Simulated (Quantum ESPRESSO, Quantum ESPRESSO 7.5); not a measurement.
# 1T-ZrSSe, 1 layer, stepped through biaxial strain

What law, if any, do the results for 1T-ZrSSe, 1 layer follow against biaxial strain?

Main program and level: Quantum ESPRESSO 7.5; plane-wave DFT, PBE, GBRV ultrasoft pseudopotentials.

This is a report of a sequence of runs, with most program output left out.

## Step 1: The starting structure

The cell holds 3 atoms: 1 Se, 1 Zr and 1 S. Cell: a = 3.740 Å, b = 3.740 Å, c = 18.302 Å, α = 90.0°, β = 90.0°, γ = 120.0°. It derives from ZrSSe. Vacuum lies along c.

Coordinates:

```cif
data_structure
_symmetry_space_group_name_H-M 'P 1'
_symmetry_Int_Tables_number 1
_cell_length_a 3.7400
_cell_length_b 3.7400
_cell_length_c 18.3023
_cell_angle_alpha 90.000
_cell_angle_beta 90.000
_cell_angle_gamma 120.000
_cell_volume 221.71
loop_
_atom_site_label
_atom_site_type_symbol
_atom_site_fract_x
_atom_site_fract_y
_atom_site_fract_z
_atom_site_occupancy
Se1 Se 0.66667 0.33333 0.40979 1
Zr2 Zr 0.00000 0.00000 0.50675 1
S3 S 0.33333 0.66667 0.59021 1
```

Set-up: Cell and atoms are first relaxed; each strained cell is then held and the atoms relax in it. A periodic run with 15 Å of vacuum in the starting cell and a dipole correction gives the vacuum levels, and bands follow along a path.

Members -2, -1, 0, 1 and 2 took the same steps and show in the table alone.

This sheet is a model structure: its symmetry is held, and its stability is not tested here.

## Step 2: Relaxing cell and ions of the reference

What the set-up leaves free in this member is relaxed.

File ref.relax.in:

```
&control
  prefix = 'ref.relax'
  outdir = './out'
  pseudo_dir = './pseudo'
  nstep = 80
  forc_conv_thr = 0.0004
  calculation = 'vc-relax'
  etot_conv_thr = 1e-06
/
&system
  ibrav = 0
  nat = 3
  ntyp = 3
  ecutwfc = 50
  ecutrho = 250
  occupations = 'smearing'
  smearing = 'fd'
  degauss = 0.004
/
&electrons
  conv_thr = 1e-09
  mixing_beta = 0.4
  electron_maxstep = 120
  mixing_mode = 'plain'
/
&ions
/
&cell
  cell_dofree = '2Dxy'
  press_conv_thr = 0.3
/
ATOMIC_SPECIES
  Se  78.9710  se_pbe_v1.uspp.F.UPF
  Zr  91.2240  zr_pbe_v1.uspp.F.UPF
  S   32.0600  s_pbe_v1.4.uspp.F.UPF
CELL_PARAMETERS angstrom
  3.74000000000000 0.00000000000000 0.00000000000000
  -1.87000000000000 3.23893501015380 0.00000000000000
  0.00000000000000 0.00000000000000 18.30225777998044
ATOMIC_POSITIONS crystal
  Se  0.666666666700 0.333333333300 0.409785507895
  Zr  0.000000000000 0.000000000000 0.506750633389
  S   0.333333333300 0.666666666700 0.590214492105
K_POINTS automatic
  12 12 1 0 0 0
```

The run is started by

```sh
$ OMP_NUM_THREADS=1 mpirun -n 4 pw.x -nk 4 -in ref.relax.in > ref.relax.out
```

Run time: 4.6 min. Hardware: 4 MPI ranks of Arm Neoverse V1, shared host; peak memory 0.75 GiB.

Step by step:

| step | energy less that of the first step (eV) | largest force (eV/Å) | volume (Å³) |
| --- | --- | --- | --- |
| 1 | 0.0000 | 1.3208 | 221.71 |
| 2 | -0.0717 | 1.0414 | 220.62 |
| 3 | -0.1302 | 0.7251 | 219.51 |
| 4 | -0.1754 | 0.2269 | 218.05 |
| 5 | -0.1795 | 0.0281 | 217.78 |
| 6 | -0.1803 | 0.0187 | 218.06 |
| 7 | -0.1810 | 0.0149 | 218.36 |
| 8 | -0.1820 | 0.0128 | 218.82 |
| 9 | -0.1831 | 0.0100 | 219.51 |
| 10 | -0.1843 | 0.0057 | 220.54 |
| 11 | -0.1847 | 0.0011 | 221.70 |
| 12 | -0.1847 | 0.0006 | 221.71 |
| 13 | -0.1847 | 0.0006 | 221.71 |

| cell as run | before | after | change |
| --- | --- | --- | --- |
| a (Å) | 3.740 | 3.740 | +0.0 % |
| b (Å) | 3.740 | 3.740 | +0.0 % |

The atoms that moved most (Å, along periodic axes as changes of fractional coordinates times the final cell, across vacuum about the mean position):

| atom | dx | dy | dz | length |
| --- | --- | --- | --- | --- |
| S3 | 0.000 | 0.000 | -0.138 | 0.138 |
| Se1 | 0.000 | 0.000 | 0.137 | 0.137 |

The relaxed structure:

```
CELL_PARAMETERS angstrom
3.74007 0.00000 0.00000
-1.87003 3.23899 0.00000
0.00000 0.00000 18.30226
ATOMIC_POSITIONS crystal
Se 0.66667 0.33333 0.41725
Zr 0.00000 0.00000 0.50684
S 0.33333 0.66667 0.58266
```

 The last row is no step: it is a fresh SCF in the final cell with a new plane-wave basis, +0 meV from the row before.

This step gave:

```
free energy  : -2274.5416 eV
Fermi energy : -1.229 eV
```

## Step 3: Relaxing the ions, -4 %

File m0.relax.in:

```
&control
  prefix = 'm0.relax'
  outdir = './out'
  pseudo_dir = './pseudo'
  nstep = 40
  forc_conv_thr = 0.0003
  calculation = 'relax'
  tstress = .true.
/
&system
  ibrav = 0
  nat = 3
  ntyp = 3
  ecutwfc = 50
  ecutrho = 250
  occupations = 'smearing'
  smearing = 'fd'
  degauss = 0.002
/
&electrons
  conv_thr = 1e-09
  mixing_beta = 0.4
  electron_maxstep = 120
  mixing_mode = 'plain'
/
&ions
/
ATOMIC_SPECIES
  Se  78.9710  se_pbe_v1.uspp.F.UPF
  Zr  91.2240  zr_pbe_v1.uspp.F.UPF
  S   32.0600  s_pbe_v1.4.uspp.F.UPF
CELL_PARAMETERS angstrom
  3.59046325632000 0.00000000000000 0.00000000000000
  -1.79523162816000 3.10943239200000 0.00000000000000
  0.00000000000000 0.00000000000000 18.30225778000000
ATOMIC_POSITIONS crystal
  Se  0.666666666700 0.333333333300 0.417251710600
  Zr  0.000000000000 0.000000000000 0.506841822500
  S   0.333333333300 0.666666666700 0.582657100300
K_POINTS automatic
  12 12 1 0 0 0
```

The run is started by

```sh
$ OMP_NUM_THREADS=1 mpirun -n 4 pw.x -nk 4 -in m0.relax.in > m0.relax.out
```

Elapsed: 1.9 min, on 4 MPI ranks; peak memory 0.68 GiB.

Step by step:

| step | energy less that of the first step (eV) | largest force (eV/Å) |
| --- | --- | --- |
| 1 | 0.0000 | 0.8584 |
| 2 | -0.0240 | 0.6296 |
| 3 | -0.0426 | 0.3859 |
| 4 | -0.0546 | 0.0530 |
| 5 | -0.0547 | 0.0113 |
| 6 | -0.0547 | 0.0052 |

The atoms that moved most (Å):

| atom | dx | dy | dz | length |
| --- | --- | --- | --- | --- |
| S3 | 0.000 | 0.000 | 0.070 | 0.070 |
| Se1 | 0.000 | 0.000 | -0.066 | 0.066 |

Final coordinates:

```xyz
3
Lattice="3.5905 0.0000 0.0000 -1.7952 3.1094 0.0000 0.0000 0.0000 18.3023" Properties=species:S:1:pos:R:3
Se    1.7952    1.0365    7.5708
Zr    0.0000    0.0000    9.2724
S     0.0000    2.0730   10.7337
```

The relaxation lowers the energy by 18 meV an atom.

Numbers from this step:

```
free energy             : -2274.4314 eV
energy at zero smearing : -2274.4313 eV
Fermi energy            : -0.795 eV
```

## Step 4: Self-consistent run, -4 %

The self-consistent run of this member.

File m0.scf.in:

```
&control
  prefix = 'm0.scf'
  outdir = './out'
  pseudo_dir = './pseudo'
  calculation = 'scf'
  tprnfor = .true.
  tefield = .true.
  dipfield = .true.
/
&system
  ibrav = 0
  nat = 3
  ntyp = 3
  ecutwfc = 40
  ecutrho = 200
  occupations = 'smearing'
  smearing = 'fd'
  degauss = 0.002
  edir = 3
  emaxpos = 0.97
  eopreg = 0.04
  eamp = 0.0
  nbnd = 16
/
&electrons
  conv_thr = 1e-09
  mixing_beta = 0.4
  electron_maxstep = 120
  mixing_mode = 'plain'
/
ATOMIC_SPECIES
  Se  78.9710  se_pbe_v1.uspp.F.UPF
  Zr  91.2240  zr_pbe_v1.uspp.F.UPF
  S   32.0600  s_pbe_v1.4.uspp.F.UPF
CELL_PARAMETERS angstrom
  3.59046325632000 0.00000000000000 0.00000000000000
  -1.79523162816000 3.10943239200000 0.00000000000000
  0.00000000000000 0.00000000000000 18.30225778000000
ATOMIC_POSITIONS crystal
  Se  0.666666666700 0.333333333300 0.413654899600
  Zr  0.000000000000 0.000000000000 0.506625287800
  S   0.333333333300 0.666666666700 0.586470445900
K_POINTS automatic
  12 12 1 0 0 0
```

The run is started by

```sh
$ OMP_NUM_THREADS=1 mpirun -n 4 pw.x -nk 4 -in m0.scf.in > m0.scf.out
```

It took 52 s on 4 MPI ranks; peak memory 0.58 GiB; 3.4 min of CPU time.

This step gave:

| Property | Result |
| --- | --- |
| free energy | -2274.4299 eV |
| energy at zero smearing | -2274.4297 eV |
| Fermi energy | -0.7948 eV |
| dipole along the normal | -0.002186 e·Å |
| valence top, on the run's zero | -0.8792 eV |
| conduction bottom, on the run's zero | -0.6935 eV |
| gap by band count | 0.1857 eV |

## Step 5: Electrostatic potential, -4 %

plot_num = 11 writes the bare and Hartree potential, from which vacuum levels or, in a crystal, the mean potential are read.

File m0.pot.in:

```
&inputpp
  prefix = 'm0.scf'
  outdir = './out'
  filplot = 'm0.pot.dat'
  plot_num = 11
/
```

The run is started by

```sh
$ OMP_NUM_THREADS=1 mpirun -n 4 pp.x -in m0.pot.in > m0.pot.out
```

Run time: 1.2 s. Hardware: 4 MPI ranks; peak memory 0.09 GiB.

Numbers from this step:

| Property | Result |
| --- | --- |
| slope of the potential above | 8.23e-6 eV/Å |
| upper vacuum line continued to the top atoms, over the valence top | 5.501 eV |
| slope of the potential below | -1.01e-5 eV/Å |
| lower vacuum line continued to the bottom atoms, over the valence top | 5.466 eV |
| vacuum level at the upper face over the valence top of the mesh | 5.501 eV |
| vacuum level at the lower face over the valence top of the mesh | 5.466 eV |

Electrostatic potential energy of an electron, with the sawtooth; zero at the highest filled level of the SCF mesh. Table of potential energy, planar mean by z:

z (Å), potential energy, planar mean (eV) and a bar from the least value:
```
      0.0        5.5 ##############################
      0.5        5.5 ##############################
      1.0        5.5 ##############################
      1.5        5.5 ##############################
      2.0        5.5 ##############################
      2.5        5.5 ##############################
      3.0        5.5 ##############################
      3.5        5.5 ##############################
      4.0        5.5 ##############################
      4.5        5.5 ##############################
      5.0        5.4 ##############################
      5.5        5.4 ##############################
      6.0        5.1 #############################
      6.5        3.7 ############################
      7.0       -2.7 ####################
      7.5      -12.3 ########
      8.0       -8.1 #############
      8.5       -5.3 #################
      9.0      -17.7 ##
      9.5      -18.9 
     10.0       -7.3 ##############
     10.5       -9.5 ############
     11.0       -7.2 ##############
     11.5        1.9 ##########################
     12.0        4.8 #############################
     12.5        5.4 ##############################
     13.0        5.5 ##############################
     13.5        5.5 ##############################
     14.0        5.5 ##############################
     14.5        5.5 ##############################
     15.0        5.5 ##############################
     15.5        5.5 ##############################
     16.0        5.5 ##############################
     16.5        5.5 ##############################
     17.0        5.5 ##############################
     17.5        5.5 ##############################
     18.0        5.5 ##############################
```

## Step 6: Bands along a path, -4 %

Bands along a path place the edges.

m0.bands.in, as its differences from the input of step 4:

```diff
@@ -1,7 +1,6 @@
 &control
-  prefix = 'm0.scf'
+  prefix = 'm0.bands'
   outdir = './out'
   pseudo_dir = './pseudo'
-  calculation = 'scf'
-  tprnfor = .true.
+  calculation = 'bands'
   tefield = .true.
@@ -22,6 +21,6 @@
   eamp = 0.0
-  nbnd = 16
+  nbnd = 18
 /
 &electrons
-  conv_thr = 1e-09
+  conv_thr = 1e-07
   mixing_beta = 0.4
@@ -42,3 +41,7 @@
   S   0.333333333300 0.666666666700 0.586470445900
-K_POINTS automatic
-  12 12 1 0 0 0
+K_POINTS crystal_b
+4
+  0.0000000000 0.0000000000 0.0000000000 12
+  0.5000000000 0.0000000000 0.0000000000 12
+  0.3333333333 0.3333333333 0.0000000000 12
+  0.0000000000 0.0000000000 0.0000000000 1
```

The run is started by

```sh
$ cp -r out/m0.scf.save out/m0.bands.save
$ cp out/m0.scf.xml out/m0.bands.xml
$ OMP_NUM_THREADS=1 mpirun -n 4 pw.x -nk 4 -in m0.bands.in > m0.bands.out
```

Wall time 26 s (4 MPI ranks); peak memory 0.31 GiB; 1.7 min of CPU time.

Numbers from this step:

```
valence top, on the run's zero : -0.8791 eV
```

Band numbers count within the set of bands kept for display. Electronic bands along the path, in eV, zero at the highest filled level of the SCF mesh; v1 is the highest filled band, c1 the lowest empty one:

| point | v4 | v3 | v2 | v1 | c1 | c2 | c3 | c4 |
| --- | --- | --- | --- | --- | --- | --- | --- | --- |
| Γ | -2.86 | -1.67 | 0.00 | 0.00 | 1.15 | 1.15 | 1.56 | 4.52 |
| halfway | -2.81 | -2.72 | -1.22 | -0.96 | 0.69 | 2.38 | 2.42 | 3.96 |
| M | -3.09 | -2.87 | -1.83 | -1.05 | 0.19 | 3.06 | 3.48 | 4.93 |
| halfway | -3.01 | -2.79 | -2.24 | -1.87 | 1.09 | 2.86 | 3.07 | 4.36 |
| K | -3.71 | -2.65 | -2.37 | -2.33 | 2.17 | 2.34 | 2.49 | 4.70 |
| halfway | -3.23 | -2.52 | -1.80 | -1.15 | 1.30 | 1.73 | 2.98 | 3.91 |
| Γ | -2.86 | -1.67 | 0.00 | 0.00 | 1.15 | 1.15 | 1.56 | 4.52 |

Along this path the valence top lies at Γ and the conduction bottom at M.

## Step 7: Relaxation with pw.x, -3 %

File m1.relax.in:

```
&control
  prefix = 'm1.relax'
  outdir = './out'
  pseudo_dir = './pseudo'
  nstep = 40
  forc_conv_thr = 0.0003
  calculation = 'relax'
  tstress = .true.
/
&system
  ibrav = 0
  nat = 3
  ntyp = 3
  ecutwfc = 50
  ecutrho = 250
  occupations = 'smearing'
  smearing = 'fd'
  degauss = 0.002
/
&electrons
  conv_thr = 1e-09
  mixing_beta = 0.4
  electron_maxstep = 120
  mixing_mode = 'plain'
/
&ions
/
ATOMIC_SPECIES
  Se  78.9710  se_pbe_v1.uspp.F.UPF
  Zr  91.2240  zr_pbe_v1.uspp.F.UPF
  S   32.0600  s_pbe_v1.4.uspp.F.UPF
CELL_PARAMETERS angstrom
  3.62786391524000 0.00000000000000 0.00000000000000
  -1.81393195762000 3.14182231275000 0.00000000000000
  0.00000000000000 0.00000000000000 18.30225778000000
ATOMIC_POSITIONS crystal
  Se  0.666666666700 0.333333333300 0.417251710600
  Zr  0.000000000000 0.000000000000 0.506841822500
  S   0.333333333300 0.666666666700 0.582657100300
K_POINTS automatic
  12 12 1 0 0 0
```

The run is started by

```sh
$ OMP_NUM_THREADS=1 mpirun -n 4 pw.x -nk 4 -in m1.relax.in > m1.relax.out
```

Elapsed: 1.9 min, on 4 MPI ranks; peak memory 0.69 GiB.

Relaxation path:

| step | energy less that of the first step (eV) | largest force (eV/Å) |
| --- | --- | --- |
| 1 | 0.0000 | 0.6211 |
| 2 | -0.0127 | 0.4637 |
| 3 | -0.0227 | 0.2946 |
| 4 | -0.0297 | 0.0585 |
| 5 | -0.0299 | 0.0078 |
| 6 | -0.0299 | 0.0039 |

The atoms that moved most (Å):

| atom | dx | dy | dz | length |
| --- | --- | --- | --- | --- |
| S3 | 0.000 | 0.000 | 0.053 | 0.053 |
| Se1 | 0.000 | 0.000 | -0.049 | 0.049 |

Final coordinates:

```xyz
3
Lattice="3.6279 0.0000 0.0000 -1.8139 3.1418 0.0000 0.0000 0.0000 18.3023" Properties=species:S:1:pos:R:3
Se    1.8139    1.0473    7.5872
Zr    0.0000    0.0000    9.2732
S     0.0000    2.0945   10.7165
```

The relaxation lowers the energy by 10 meV an atom.

Read from the output:

* free energy: -2274.4809 eV
* Fermi energy: -0.9059 eV

## Step 8: Ground state, -3 %

File m1.scf.in:

```
&control
  prefix = 'm1.scf'
  outdir = './out'
  pseudo_dir = './pseudo'
  calculation = 'scf'
  tprnfor = .true.
  tefield = .true.
  dipfield = .true.
/
&system
  ibrav = 0
  nat = 3
  ntyp = 3
  ecutwfc = 40
  ecutrho = 200
  occupations = 'smearing'
  smearing = 'fd'
  degauss = 0.002
  edir = 3
  emaxpos = 0.97
  eopreg = 0.04
  eamp = 0.0
  nbnd = 16
/
&electrons
  conv_thr = 1e-09
  mixing_beta = 0.4
  electron_maxstep = 120
  mixing_mode = 'plain'
/
ATOMIC_SPECIES
  Se  78.9710  se_pbe_v1.uspp.F.UPF
  Zr  91.2240  zr_pbe_v1.uspp.F.UPF
  S   32.0600  s_pbe_v1.4.uspp.F.UPF
CELL_PARAMETERS angstrom
  3.62786391524000 0.00000000000000 0.00000000000000
  -1.81393195762000 3.14182231275000 0.00000000000000
  0.00000000000000 0.00000000000000 18.30225778000000
ATOMIC_POSITIONS crystal
  Se  0.666666666700 0.333333333300 0.414552580000
  Zr  0.000000000000 0.000000000000 0.506670239400
  S   0.333333333300 0.666666666700 0.585527814000
K_POINTS automatic
  12 12 1 0 0 0
```

The run is started by

```sh
$ OMP_NUM_THREADS=1 mpirun -n 4 pw.x -nk 4 -in m1.scf.in > m1.scf.out
```

It took 57 s on 4 MPI ranks; peak memory 0.59 GiB; 3.8 min of CPU time.

Read from the output:

- free energy: -2274.4794 eV
- Fermi energy: -0.9057 eV
- dipole along the normal: -0.001020 e·Å
- valence top, on the run's zero: -1.065 eV
- conduction bottom, on the run's zero: -0.7296 eV
- gap by band count: 0.3350 eV

## Step 9: Relaxing the ions, 3 %

File m7.relax.in:

```
&control
  prefix = 'm7.relax'
  outdir = './out'
  pseudo_dir = './pseudo'
  nstep = 40
  forc_conv_thr = 0.0003
  calculation = 'relax'
  tstress = .true.
/
&system
  ibrav = 0
  nat = 3
  ntyp = 3
  ecutwfc = 50
  ecutrho = 250
  occupations = 'smearing'
  smearing = 'fd'
  degauss = 0.002
/
&electrons
  conv_thr = 1e-09
  mixing_beta = 0.4
  electron_maxstep = 120
  mixing_mode = 'plain'
/
&ions
/
ATOMIC_SPECIES
  Se  78.9710  se_pbe_v1.uspp.F.UPF
  Zr  91.2240  zr_pbe_v1.uspp.F.UPF
  S   32.0600  s_pbe_v1.4.uspp.F.UPF
CELL_PARAMETERS angstrom
  3.85226786876000 0.00000000000000 0.00000000000000
  -1.92613393438000 3.33616183725000 0.00000000000000
  0.00000000000000 0.00000000000000 18.30225778000000
ATOMIC_POSITIONS crystal
  Se  0.666666666700 0.333333333300 0.417251710600
  Zr  0.000000000000 0.000000000000 0.506841822500
  S   0.333333333300 0.666666666700 0.582657100300
K_POINTS automatic
  12 12 1 0 0 0
```

The run is started by

```sh
$ OMP_NUM_THREADS=1 mpirun -n 4 pw.x -nk 4 -in m7.relax.in > m7.relax.out
```

The job ended after 2.3 min (4 MPI ranks; peak memory 0.76 GiB; 9 min of CPU time).

Relaxation path:

| step | energy less that of the first step (eV) | largest force (eV/Å) |
| --- | --- | --- |
| 1 | 0.0000 | 0.5013 |
| 2 | -0.0086 | 0.4072 |
| 3 | -0.0162 | 0.3036 |
| 4 | -0.0234 | 0.1475 |
| 5 | -0.0257 | 0.0053 |
| 6 | -0.0257 | 0.0032 |

The atoms that moved most (Å):

| atom | dx | dy | dz | length |
| --- | --- | --- | --- | --- |
| S3 | 0.000 | 0.000 | -0.055 | 0.055 |
| Se1 | 0.000 | 0.000 | 0.051 | 0.051 |

The relaxed structure:

```xyz
3
Lattice="3.8523 0.0000 0.0000 -1.9261 3.3362 0.0000 0.0000 0.0000 18.3023" Properties=species:S:1:pos:R:3
Se    1.9261    1.1121    7.6878
Zr    0.0000    0.0000    9.2800
S     0.0000    2.2241   10.6090
```

The relaxation lowers the energy by 9 meV an atom.

Read from the output:

| Item | Value |
| --- | --- |
| free energy | -2274.4884 eV |
| Fermi energy | -1.466 eV |

[end of part 1 of 2]

[Logs are printed without paths, hosts, clocks, repeated set-up lines and the standing remarks that a program may print on its own settings, such as how far it seeks lower states.]

[Hosts, paths, dates, database ids (printed as entryN), source tags and the programs' standing remarks are cut or masked in the printed files.]

[Maps of the electrostatic potential energy from the unnamed code leave out the sawtooth potential of an applied field or a dipole correction, so their vacuum need not be flat; planar profiles and work functions include it.]
